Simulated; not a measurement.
# Stack of Nb2NF2 MXene under Ta2N(OH)2 MXene, shifted by two thirds of the diagonal in a perpendicular field, part 3 of 4

What dipole does a perpendicular field induce in the stack of Nb2NF2 MXene under Ta2N(OH)2 MXene, shifted by two thirds of the diagonal? A positive field points along +c.

Plane-wave DFT, LDA, built-in PAW (the session's first sound run).

So far. Step 7 (Single point, field -0.3 V/Å): The dipole is -0.190 e·Å, -0.223 e·Å from its value without field.

**8. Response, atoms held**

This step: plane-wave DFT, LDA, built-in PAW; response to a field along the normal, atoms held.

The dipoles give the slope, and the difference of two potentials shows where the field is screened.

Numbers from this step:

```
equivalent conductor thickness p/(ε₀AE) : 14.89 Å
distance between the outer atoms        : 12.50 Å
```

Dipole of the cell against applied field:

```
applied field (V/Å)  dipole of the cell (e·Å)
             -0.300                    -0.190
             -0.100                   -0.0414
              0.000                    0.0324
              0.100                     0.106
              0.500                     0.398
```

Local field over the applied field, running mean. From the potentials at -0.1 and 0.1 V/Å; running mean over 2.5 Å. The local field over applied field by z:

z (Å), local field over applied field and a bar from the least value:
```
        5      0.999 ##############################
        6      0.995 ##############################
        7      0.946 #############################
        8      0.734 #######################
        9      0.414 ##############
       10      0.147 ######
       11      0.031 ###
       12     -0.007 ##
       13     -0.002 ##
       14      0.005 ##
       15      0.004 ##
       16      0.002 ##
       17      0.001 ##
       18     -0.003 ##
       19     -0.017 ##
       20     -0.050 #
       21     -0.073 
       22      0.059 ####
       23      0.373 ############
       24      0.704 ######################
       25      0.894 ###########################
       26      0.970 #############################
```

The induced electron density oscillates, so the rows of the table below give means over windows of 1 Å about each position, cut where the curve ends. Its maxima inside the range that stand out by 2 % of the span (Å: e/Å³ per V/Å): 8.5: 0.00320, 9.2: 0.00253, 10.3: 0.00151, 11.0: 5.9e-4, 12.1: -1.0e-5, 17.2: 1.1e-4, 18.2: 1.7e-4, 19.3: 3.8e-4, 20.5: 8.4e-4, 21.2: 5.4e-4. Its minima: 8.9: 0.00194, 9.7: 6.8e-5, 10.7: 1.6e-4, 11.7: -1.4e-4, 12.9: -1.5e-4, 17.7: -8.2e-5, 18.5: -1.3e-5, 19.8: -2.0e-4, 20.8: 5.3e-5, 22.7: -0.00259.

Electrons, planar mean, per unit field. The induced electron density by z; means over each step:

```
z (Å)  induced electron density (e/Å³ per V/Å)
    5                                   2.7e-6
    6                                   2.5e-5
    7                                   2.8e-4
    8                                  0.00205
    9                                  0.00219
   10                                   7.6e-4
   11                                   3.5e-4
   12                                  -6.5e-5
   13                                  -9.3e-5
   14                                   7.0e-6
   15                                   2.0e-5
   16                                   1.3e-5
   17                                  -5.8e-7
   18                                   3.2e-5
   19                                   1.8e-4
   20                                   1.8e-4
   21                                   3.3e-4
   22                                 -0.00161
   23                                 -0.00241
   24                                 -0.00144
   25                                  -5.6e-4
   26                                  -1.9e-4
```

By hand: between -0.1 and 0.1 V/Å the dipole changes by 0.1473 e·Å, a slope of 0.7363 e·Å²/V. A perfect conductor of thickness t has p = ε₀AEt, so t = 180.95 × 0.7363 / 8.945 = 14.89 Å (e/ε₀ = 180.95 V·Å, A in Å²).

The induced dipole is that of a conductor 14.89 Å thick.

**9. Relaxing in the field, field 0.1 V/Å**

This step: plane-wave DFT, LDA, built-in PAW.

Now the atoms may follow the field. A weak field makes forces of meV/Å to tens of meV/Å, so the force tolerance is set well below the usual one.

Input file input.yaml:

```yaml
crystal:
  lattice:
    - [3.2139209889, 0.0, 0.0]
    - [-1.6069604944, 2.7833372221, 0.0]
    - [0.0, 0.0, 30.5017182577]
  atoms:
    - { symbol: F, position: [0.3333333333, 0.6666666667, 0.2950653443] }
    - { symbol: Nb, position: [0.6666666667, 0.3333333333, 0.3366330247] }
    - { symbol: "N", position: [0.0, 0.0, 0.3701898547] }
    - { symbol: Nb, position: [0.3333333333, 0.6666666667, 0.4019946117] }
    - { symbol: F, position: [0.6666666667, 0.3333333333, 0.4482962141] }
    - { symbol: H, position: [0.0, 0.0, 0.4917398371] }
    - { symbol: O, position: [0.0, 0.0, 0.5240023704] }
    - { symbol: Ta, position: [0.3333333333, 0.6666666667, 0.5642164451] }
    - { symbol: "N", position: [0.6666666667, 0.3333333333, 0.5981379105] }
    - { symbol: Ta, position: [0.0, 0.0, 0.6318064601] }
    - { symbol: O, position: [0.3333333333, 0.6666666667, 0.6725294747] }
    - { symbol: H, position: [0.3333333333, 0.6666666667, 0.7049346557] }
kpoints:
  mp_grid: { grid: [12, 12, 1] }
hamiltonian:
  xc: lda
scf:
  occupations: { method: fermi_dirac, width: 0.02585 }
  convergence: { dr2_threshold: 1.0e-10 }
efield:
  axis: 3
  dipole_correction: true
  ramp_position: 0.9348
  ramp_width: 0.122
  amplitude: 0.1
relax:
  f_tol: 0.001
  max_steps: 60
output:
  write_potential: true
  write_density: true
  volumetric_format: npy
```

Run with:

```
$ dft run input.yaml --threads 4 --pin off --max-ram 12288MiB --backend cpu --events-out ev --progress --plain --runs-dir out
```

Numbers of over 12 decimals in the logs are rounded to 6 here.

Output:

```text
[...]
Crystal: 12 atoms, lattice volume = 272.851 Å³
Basis set: ecut = 420 eV, 5417 PW (Γ)
Bands: 57, of which v1, the nominal top of the filled ones, is band 45 counted from 1 (44 counted from 0)
Symmetry: 6 space group operations
[...]
k-points: 19 of 144 (time reversal used)
[...]
SCF iter   1: F=—  HF=-31745.006310 eV  |F-HF|=—  |Δ(HF+E_count)|=         —  Δρ=1.02e-1  dr2=5.76e1  ethr=3.10e-3  p=0.067 e·Å  D=4.47e-2 V/Å  ΔV_dip=-1.36 eV  dr2_dipole=3.72e0  V_vac-E_F(+/−)=6.54/5.30 eV  ⟨swp⟩=8.6  Hψ=5349  notcnv=0  defer=19
[...]
SCF iter  31: F=-31734.049918 eV  HF=-31734.049918 eV  |F-HF|=7.28e-12  |Δ(HF+E_count)|=  4.37e-11  Δρ=1.05e-7  dr2=4.58e-11  ethr=1.00e-12  p=0.104 e·Å  D=6.91e-2 V/Å  ΔV_dip=-2.11 eV  dr2_dipole=1.53e-11  V_vac-E_F(+/−)=3.51/3.02 eV  ⟨swp⟩=8.1  Hψ=6771  notcnv=0
SCF 1 converged in 31 iterations: F = -31734.049918 eV  dr2 = 4.58e-11
[...]
relax step   1: F+E_penalty+E_count = -31734.04991790 eV  Δ(F+E_penalty+E_count) = +0.000e0 eV  max|allowed force component| = 3.597e-2 eV/Å  Δτ_max = 0.0000 Å  (31 SCF iters, accepted)
[...]
SCF iter  10: F=-31734.050000 eV  HF=-31734.050000 eV  |F-HF|=7.28e-12  |Δ(HF+E_count)|=  2.91e-11  Δρ=9.38e-8  dr2=3.94e-11  ethr=1.00e-12  p=0.106 e·Å  D=7.00e-2 V/Å  ΔV_dip=-2.14 eV  dr2_dipole=3.57e-14  V_vac-E_F(+/−)=3.51/3.05 eV  ⟨swp⟩=8.5  Hψ=6168  notcnv=0
SCF 2 converged in 10 iterations: F = -31734.050000 eV  dr2 = 3.94e-11
relax step   2: F+E_penalty+E_count = -31734.05000032 eV  Δ(F+E_penalty+E_count) = -8.242e-5 eV  max|allowed force component| = 1.514e-2 eV/Å  Δτ_max = 0.0071 Å  (10 SCF iters, accepted)
SCF iter   1: F=—  HF=-31734.050036 eV  |F-HF|=—  |Δ(HF+E_count)|=         —  Δρ=9.48e-5  dr2=1.09e-4  ethr=8.84e-7  p=0.106 e·Å  D=7.00e-2 V/Å  ΔV_dip=-2.14 eV  dr2_dipole=2.28e-6  V_vac-E_F(+/−)=3.51/3.05 eV  ⟨swp⟩=4.2  Hψ=1972  notcnv=0  defer=65
[...]
SCF iter   8: F=-31734.050007 eV  HF=-31734.050007 eV  |F-HF|=6.91e-11  |Δ(HF+E_count)|=  2.29e-10  Δρ=1.21e-7  dr2=8.64e-11  ethr=1.00e-12  p=0.106 e·Å  D=7.00e-2 V/Å  ΔV_dip=-2.14 eV  dr2_dipole=2.52e-11  V_vac-E_F(+/−)=3.51/3.05 eV  ⟨swp⟩=7.9  Hψ=7097  notcnv=0
SCF 3 converged in 8 iterations: F = -31734.050007 eV  dr2 = 8.64e-11
relax step   3: F+E_penalty+E_count = -31734.05000678 eV  Δ(F+E_penalty+E_count) = -6.459e-6 eV  max|allowed force component| = 4.559e-3 eV/Å  Δτ_max = 0.0008 Å  (8 SCF iters, accepted)
[...]
relax step   4: F+E_penalty+E_count = -31734.05000769 eV  Δ(F+E_penalty+E_count) = -9.092e-7 eV  max|allowed force component| = 3.374e-3 eV/Å  Δτ_max = 0.0002 Å  (7 SCF iters, accepted)
[...]
relax step   5: F+E_penalty+E_count = -31734.05000860 eV  Δ(F+E_penalty+E_count) = -9.046e-7 eV  max|allowed force component| = 2.186e-3 eV/Å  Δτ_max = 0.0002 Å  (8 SCF iters, accepted)
SCF iter   1: F=—  HF=-31734.050020 eV  |F-HF|=—  |Δ(HF+E_count)|=         —  Δρ=1.92e-5  dr2=1.03e-6  ethr=5.33e-8  p=0.106 e·Å  D=7.00e-2 V/Å  ΔV_dip=-2.14 eV  dr2_dipole=1.30e-7  V_vac-E_F(+/−)=3.51/3.05 eV  ⟨swp⟩=2.0  Hψ=1500  notcnv=0  defer=56
[...]
SCF iter   7: F=-31734.050009 eV  HF=-31734.050009 eV  |F-HF|=5.46e-11  |Δ(HF+E_count)|=  4.37e-11  Δρ=7.37e-8  dr2=5.46e-11  ethr=1.00e-12  p=0.106 e·Å  D=7.00e-2 V/Å  ΔV_dip=-2.14 eV  dr2_dipole=1.05e-11  V_vac-E_F(+/−)=3.51/3.05 eV  ⟨swp⟩=8.4  Hψ=6087  notcnv=0
SCF 6 converged in 7 iterations: F = -31734.050009 eV  dr2 = 5.46e-11
relax step   6: F+E_penalty+E_count = -31734.05000910 eV  Δ(F+E_penalty+E_count) = -5.000e-7 eV  max|allowed force component| = 2.445e-4 eV/Å  Δτ_max = 0.0003 Å  (7 SCF iters, accepted)
[...]
the search or the solves at the SCF's close seem to have found levels that the self-consistency loop had missed (the run counts 1). By its estimate they hold under 1e-12 electrons; where the run keeps them, the occupations were computed again with them
[...]
SCF converged after 7 iterations
Free energy (F): -31734.050009 eV
[...]
Internal energy: -31734.040747 eV  (E = F + TS)
E sigma→0 (E₀):  -31734.045378 eV
Entropy (-TS):   -0.009262 eV (-0.772 meV/atom)
Fermi energy:    5.202638 eV
Dipole field:    D = 0.070033 V/Å  (p = 0.105601 e·Å, saw-weighted, corrected)
Work function:   not extracted (applied field tilts the vacuum); planar V_es + V_field profile in the machine report
[...]
--- Forces (eV/Å), atoms counted from 1 ---
  atom   1  F     -0.00000000     0.00000000    -0.00020118
  atom   2  Nb     0.00000000    -0.00000000     0.00012310
  atom   3  N      0.00000000    -0.00000000     0.00003185
  atom   4  Nb     0.00000000     0.00000000    -0.00021541
  atom   5  F     -0.00000000    -0.00000000    -0.00001628
  atom   6  H     -0.00000000     0.00000000     0.00003199
  atom   7  O      0.00000000     0.00000000    -0.00024285
  atom   8  Ta     0.00000000    -0.00000000    -0.00002225
  atom   9  N      0.00000000    -0.00000000    -0.00011236
  atom  10  Ta     0.00000000     0.00000000    -0.00010039
  atom  11  O      0.00000000    -0.00000000     0.00016579
  atom  12  H     -0.00000000    -0.00000000    -0.00031744
  max |Σ_I F_I| component: 8.75e-4 eV/Å
--- Band table (eV; the first three rows and the last of 19) ---
  k-point 0: bands = [... 41 lower, 2.6967, 2.8734, 2.8734, 4.3965, 4.7177, 4.8807, 5.0552, 5.2171, ... 8 higher]
  k-point 1: bands = [... 41 lower, 2.7030, 2.8295, 3.0669, 4.5584, 4.8019, 4.9741, 5.2246, 5.4769, ... 8 higher]
  k-point 2: bands = [... 41 lower, 2.2965, 3.2047, 3.5635, 4.6535, 4.6858, 5.2292, 5.4773, 5.6752, ... 8 higher]
  k-point 18: bands = [... 41 lower, 3.4700, 3.5334, 3.6612, 3.6808, 4.2250, 6.6926, 6.8716, 6.9953, ... 8 higher]
--- Relaxed structure (6 steps of the walk, 6 accepted, 0 SCFs on fresh bases) ---
  F+E_penalty+E_count = -31734.05000910 eV   max|allowed force component| = 2.445e-4 eV/Å
  atoms:
    - { symbol: F, position: [0.333333, 0.666667, 0.294854] }
    - { symbol: Nb, position: [0.666667, 0.333333, 0.336545] }
    - { symbol: N, position: [-1.8503717076816678e-17, -1.7989724937611525e-17, 0.370136] }
    - { symbol: Nb, position: [0.333333, 0.666667, 0.401913] }
    - { symbol: F, position: [0.666667, 0.333333, 0.448210] }
[...]
- { symbol: Ta, position: [0.333333, 0.666667, 0.564274] }
    - { symbol: N, position: [0.666667, 0.333333, 0.598240] }
    - { symbol: Ta, position: [-1.850371707681668e-17, -1.798972493761154e-17, 0.631885] }
    - { symbol: O, position: [0.333333, 0.666667, 0.672628] }
    - { symbol: H, position: [0.333333, 0.666667, 0.705021] }
```

Run time: 37 s. Hardware: 4 threads of Intel Xeon Platinum 8375C at 2.90GHz (Ice Lake), shared host; peak memory 0.82 GiB.

Relaxation path:

```csv
step,energy less that of the first step (eV),largest force component (eV/Å)
1,0.0000,0.0360
2,-0.0001,0.0151
3,-0.0001,0.0046
4,-0.0001,0.0034
5,-0.0001,0.0022
6,-0.0001,0.0002
```

The run keeps the 6 symmetry operations that it works with, so distortions that break them were not tested.

The relaxed structure:

```cif
data_structure
_symmetry_space_group_name_H-M 'P 1'
_symmetry_Int_Tables_number 1
_cell_length_a 3.2139
_cell_length_b 3.2139
_cell_length_c 30.5017
_cell_angle_alpha 90.000
_cell_angle_beta 90.000
_cell_angle_gamma 120.000
_cell_volume 272.85
loop_
_atom_site_label
_atom_site_type_symbol
_atom_site_fract_x
_atom_site_fract_y
_atom_site_fract_z
_atom_site_occupancy
F1 F 0.33333 0.66667 0.29485 1
Nb2 Nb 0.66667 0.33333 0.33654 1
N3 N 0.00000 0.00000 0.37014 1
Nb4 Nb 0.33333 0.66667 0.40191 1
F5 F 0.66667 0.33333 0.44821 1
H6 H 0.00000 0.00000 0.49179 1
O7 O 0.00000 0.00000 0.52405 1
Ta8 Ta 0.33333 0.66667 0.56427 1
N9 N 0.66667 0.33333 0.59824 1
Ta10 Ta 0.00000 0.00000 0.63188 1
O11 O 0.33333 0.66667 0.67263 1
H12 H 0.33333 0.66667 0.70502 1
```

Numbers from this step:

* energy at zero smearing: -31734.0454 eV
* dipole along the normal: 0.1056 e·Å

The relaxation took 6 steps and lowered the energy by 9.1e-5 eV; the largest force on the free atoms ends at 2.4e-4 eV/Å.

The dipole is 0.106 e·Å, 0.0732 e·Å from its value without field.

**10. Relaxing in the field, field -0.1 V/Å**

The opposite sign, again from the field-free geometry; the difference of the two cancels what relaxes without a field.

input.yaml: that of step 9 with these lines changed.

```diff
@@ -30,3 +30,3 @@
   ramp_width: 0.122
-  amplitude: 0.1
+  amplitude: -0.1
 relax:
```

Output:

```text
[...]
Crystal: 12 atoms, lattice volume = 272.851 Å³
Basis set: ecut = 420 eV, 5417 PW (Γ)
Bands: 57, of which v1, the nominal top of the filled ones, is band 45 counted from 1 (44 counted from 0)
Symmetry: 6 space group operations
[...]
k-points: 19 of 144 (time reversal used)
[...]
- { symbol: H, position: [-1.850371707681668e-17, -1.7989724937611534e-17, 0.491786] }
    - { symbol: O, position: [-1.850371707681668e-17, -1.7989724937611537e-17, 0.524044] }
    - { symbol: Ta, position: [0.333333, 0.666667, 0.564295] }
    - { symbol: N, position: [0.666667, 0.333333, 0.598200] }
[...]
- { symbol: O, position: [0.333333, 0.666667, 0.672609] }
    - { symbol: H, position: [0.333333, 0.666667, 0.705035] }
[key lines of the parts left out:]
SCF converged after 7 iterations
Free energy (F): -31734.043967 eV
Fermi energy:    5.094318 eV
Dipole field:    D = -0.030125 V/Å  (p = -0.045425 e·Å, saw-weighted, corrected)
```

Run time: 49 s. Hardware: 4 threads; peak memory 0.82 GiB; 3.2 min of CPU time.

Step by step:

| step | energy less that of the first step (eV) | largest force component (eV/Å) |
| --- | --- | --- |
| 1 | 0.0000 | 0.0502 |
| 2 | -0.0001 | 0.0309 |
| 3 | -0.0001 | 0.0066 |
| 4 | -0.0001 | 0.0058 |
| 5 | -0.0001 | 0.0045 |
| 6 | -0.0001 | 0.0013 |
| 7 | -0.0001 | 0.0002 |

The run keeps the 6 symmetry operations that it works with, so distortions that break them were not tested.

Final coordinates:

```xyz
12
Lattice="3.2139 0.0000 0.0000 -1.6070 2.7833 0.0000 0.0000 0.0000 30.5017" Properties=species:S:1:pos:R:3
F     0.0000    1.8556    8.9982
Nb    1.6070    0.9278   10.2628
N     0.0000    0.0000   11.2886
Nb    0.0000    1.8556   12.2582
F     1.6070    0.9278   13.6706
H     0.0000    0.0000   15.0003
O     0.0000    0.0000   15.9842
Ta    0.0000    1.8556   17.2120
N     1.6070    0.9278   18.2461
Ta    0.0000    0.0000   19.2751
O     0.0000    1.8556   20.5157
H     0.0000    1.8556   21.5048
```

This step gave:

```
energy at zero smearing : -31734.0396 eV
dipole along the normal : -0.04542 e·Å
```

The relaxation took 7 steps and lowered the energy by 1.1e-4 eV; the largest force on the free atoms ends at 1.7e-4 eV/Å.

The dipole is -0.0454 e·Å, -0.0779 e·Å from its value without field.

**11. Response, atoms relaxed**

This step: plane-wave DFT, LDA, built-in PAW; response to a field along the normal, atoms relaxed.

The same analysis on the two relaxed runs holds the ionic part too; their mesh is coarser, so small differences from the held value can come from that.

This step gave:

```yaml
equivalent_conductor_thickness_p_eps_0ae: 15.27 Å
distance_between_the_outer_atoms: 12.51 Å
```

Table of dipole of the cell by applied field:

```
applied field (V/Å)  dipole of the cell (e·Å)
            -0.1000                   -0.0454
             0.1000                     0.106
```

The local field over applied field oscillates, so the rows of the table below give means over windows of 1 Å about each position, cut where the curve ends. Its maxima inside the range that stand out by 2 % of the span (Å: value): 8.0: 0.825, 9.7: 0.166, 12.0: 0.0645, 14.0: 0.0339, 16.5: 0.0458, 18.4: 0.0526, 19.9: 0.0296. Its minima: 7.5: 0.770, 9.5: 0.137, 10.7: -0.187, 13.1: -0.0139, 15.7: -0.0264, 17.4: -0.0782, 19.2: -0.0327, 21.0: -0.170.

Local field over the applied field, running mean. From the potentials at -0.1 and 0.1 V/Å; running mean over 2.5 Å. Local field over applied field against z; means over each step:

z (Å), local field over applied field and a bar from the least value:
```
        5      0.999 ##############################
        6      0.993 ##############################
        7      0.878 ###########################
        8      0.787 ########################
        9      0.356 #############
       10      0.074 ######
       11     -0.132 
       12      0.031 #####
       13     -0.005 ####
       14      0.020 ####
       15     -0.019 ###
       16      0.001 ####
       17     -0.020 ###
       18      0.004 ####
       19     -0.001 ####
       20     -0.001 ####
       21     -0.143 
       22      0.020 ####
       23      0.349 #############
       24      0.691 ######################
       25      0.888 ###########################
       26      0.963 #############################
```

Electrons, planar mean, per unit field. The induced electron density by z:

z (Å), induced electron density (e/Å³ per V/Å) and a bar from the least value:
```
      5.0     0.0000 #################
      5.5     0.0000 #################
      6.0     0.0000 #################
      6.5     0.0001 #################
      7.0     0.0003 #################
      7.5     0.0011 #################
      8.0     0.0054 ###################
      8.5     0.0317 ##############################
      9.0    -0.0009 ################
      9.5    -0.0398 
     10.0    -0.0146 ###########
     10.5     0.0081 ####################
     11.0     0.0074 ####################
     11.5     0.0015 #################
     12.0    -0.0005 ################
     12.5     0.0044 ###################
     13.0     0.0029 ##################
     13.5    -0.0028 ################
     14.0     0.0054 ###################
     14.5     0.0011 #################
     15.0    -0.0001 #################
     15.5    -0.0007 ################
     16.0     0.0006 #################
     16.5     0.0048 ###################
     17.0     0.0018 #################
     17.5    -0.0050 ###############
     18.0    -0.0052 ###############
     18.5     0.0111 #####################
     19.0     0.0090 ####################
     19.5    -0.0050 ###############
     20.0    -0.0119 ############
     20.5    -0.0004 #################
     21.0     0.0034 ##################
     21.5     0.0005 #################
     22.0    -0.0023 ################
     22.5    -0.0029 ###############
     23.0    -0.0027 ################
     23.5    -0.0021 ################
     24.0    -0.0015 ################
     24.5    -0.0009 ################
     25.0    -0.0005 ################
     25.5    -0.0003 #################
     26.0    -0.0002 #################
```

The induced dipole is that of a conductor 15.27 Å thick.

(Continued in part 4 of 4.)

[Logs are printed without paths, hosts, clocks, repeated set-up lines and the standing remarks that a program may print on its own settings, such as how far it seeks lower states.]

[Hosts, paths, dates, database ids (printed as entryN), source tags and the programs' standing remarks are cut or masked in the printed files.]

[Maps of the electrostatic potential energy from the program leave out the sawtooth potential of an applied field or a dipole correction, so their vacuum need not be flat; planar profiles and work functions include it.]
